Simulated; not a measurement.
# Settings and their price: random cubic perovskite alloy of BaHfO3 and BaTiO3 (135 atoms)

The cell holds 135 atoms: 27 Ba, 18 Hf, 81 O and 9 Ti. Cell: a = 12.340 Å, b = 12.340 Å, c = 12.340 Å, α = 90.0°, β = 90.0°, γ = 90.0°. It derives from BaHfO3 (cubic perovskite) and BaTiO3, repeated 3×3×3. Cubic perovskite BaHfO3, 3 x 3 x 3 conventional cells, 9 of 27 Hf sites given to Ti at random (x = 0.333), lattice by Vegard's rule (cell 4.113, 4.113, 4.113, 90, 90, 90); not relaxed, displaced by a Gaussian of 0.02 Å.

Geometry: as in the input.

Reference run: Kohn-Sham DFT, PBE, PAW (set soft_2), plane waves, cutoff 420 eV, Γ point, fixed occupations.

* r.m.s. force component: 0.6045 eV/Å
* pressure: 4.847 GPa
* gap (highest filled to lowest empty level): 2.273 eV
* SCF cycles: 10
* time: 55 s on 8 threads of Arm Neoverse V2, shared host

Variants, in no order:
A. functional PBEsol
B. functional r2SCAN (500 eV)
C. functional LDA

**Question.** Rank the variants by how far their forces lie from the reference's, least first.

B, A, C.

| variant | Δ force, r.m.s. (meV/Å) | share of r.m.s. force (%) |
| --- | --- | --- |
| B. functional r2SCAN (500 eV) | 14.1 | 2.33 |
| A. functional PBEsol | 23.5 | 3.89 |
| C. functional LDA | 42.9 | 7.10 |

[Hosts, paths, dates, database ids (printed as entryN), source tags and the programs' standing remarks are cut or masked in the printed files.]
